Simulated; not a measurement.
# 1 ML Fe on Ag(111), fcc site, 2 substrate layers: which magnetic order is lowest

A self-consistent run ends on one state, which hangs on the start. Several orders of 1 ML Fe on Ag(111), fcc site, 2 substrate layers are therefore started and their energies compared.

Calculated with an electronic-structure code; PBEsol; plane-wave spin-polarised DFT, collinear, PAW, relaxation of atoms; PAW set soft_1.

### 1. Set-up

The cell holds 3 atoms: 2 Ag and 1 Fe. Cell: a = 2.889 Å, b = 2.889 Å, c = 18.488 Å, α = 90.0°, β = 90.0°, γ = 120.0°. pseudomorphic film on the measured substrate lattice, hard-sphere layer spacings, unrelaxed, 14 A of vacuum. Vacuum lies along c.

### 2. A first, coarse relaxation

The free atoms are relaxed at fixed cell.

File input.yaml:

```yaml
crystal:
  lattice:
    - [2.888885, 0.0, 0.0]
    - [-1.444442, 2.501848, 0.0]
    - [0.0, 0.0, 18.487643]
  atoms:
    - { symbol: Ag, position: [0.0, 0.0, 0.378631] }
    - { symbol: Ag, position: [0.666667, 0.333333, 0.506217] }
    - { symbol: Fe, position: [0.333333, 0.666667, 0.621369], spin: 2.8 }
magnetization:
  spin_polarized: true
kpoints:
  mp_grid: { grid: [10, 10, 1] }
hamiltonian:
  xc: pbesol
  pseudopotentials: { kind: paw, paw: { folder: soft_1 }, xc_functional: pbe }
scf:
  occupations: { method: fermi_dirac, width: 0.1 }
  lower_state_search: "off"
relax:
  adjacent_minimum: "off"
  f_tol: 0.05
  max_steps: 40
```

On the command line:

```console
> dft run input.yaml --threads 4 --pin off --max-ram 8192MiB --backend cpu --events-out ev --progress --plain --runs-dir out
```

The runs that follow: relaxation; start 1: ferro +; run 2 (antiferro q=(0,1/2,0) +−); ranking. Settings of the main run: cutoff 420 eV, 14×14×1 k-mesh, Fermi-Dirac occupations, smearing width 0.1 eV, search for lower states off, start orbitals atoms, PAW set soft 1.

**Question.** What will these runs give for the largest site moment in that state, net moment a cell in that state and next state?

The site moments add up to 3.14 μB, near the cell's 3.17 μB; the rest lies between the atoms. Of the runs that finished, the ferromagnetic state from the start «ferro +» lies lowest, with moments up to 3.09 μB, 122 meV a magnetic atom below the next, an antiferromagnetic state. The moments on Fe change by no more than 3 % between the orders, so they keep their size.

* lowest state found: ferromagnetic (started as ferro +)
* largest site moment in that state: 3.09 μB
* net moment a cell in that state: 3.17 μB
* next state: antiferromagnetic, 122 meV a magnetic atom higher

Wall times in the study that this comes from, which may hold more runs than are used here (PBEsol, spin-polarised, FeAg2, cutoff 420 eV), all on 4 threads of Arm Neoverse V2, shared host:

| run | atoms | k-mesh | wall time |
| --- | --- | --- | --- |
| relaxation of atoms | 3 | 10×10×1 | 8.3 s |
| relaxation of atoms | 3 | 14×14×1 | 8.3 s |
| SCF | 3 | 14×14×1 | 6.4 s |
| SCF | 6 | 14×7×1 | 16 s |

[Logs and program files are shortened in this print: banners, set-up blocks, solver, clock and traceback lines can be left out without a mark of their own.]

[Logs are printed without paths, hosts, clocks, repeated set-up lines and the standing remarks that a program may print on its own settings, such as how far it seeks lower states.]

[Hosts, paths, dates, database ids (printed as entryN), source tags and the programs' standing remarks are cut or masked in the printed files.]

[Where a cell is said to come from a database of computed structures, the database is the Materials Project.]
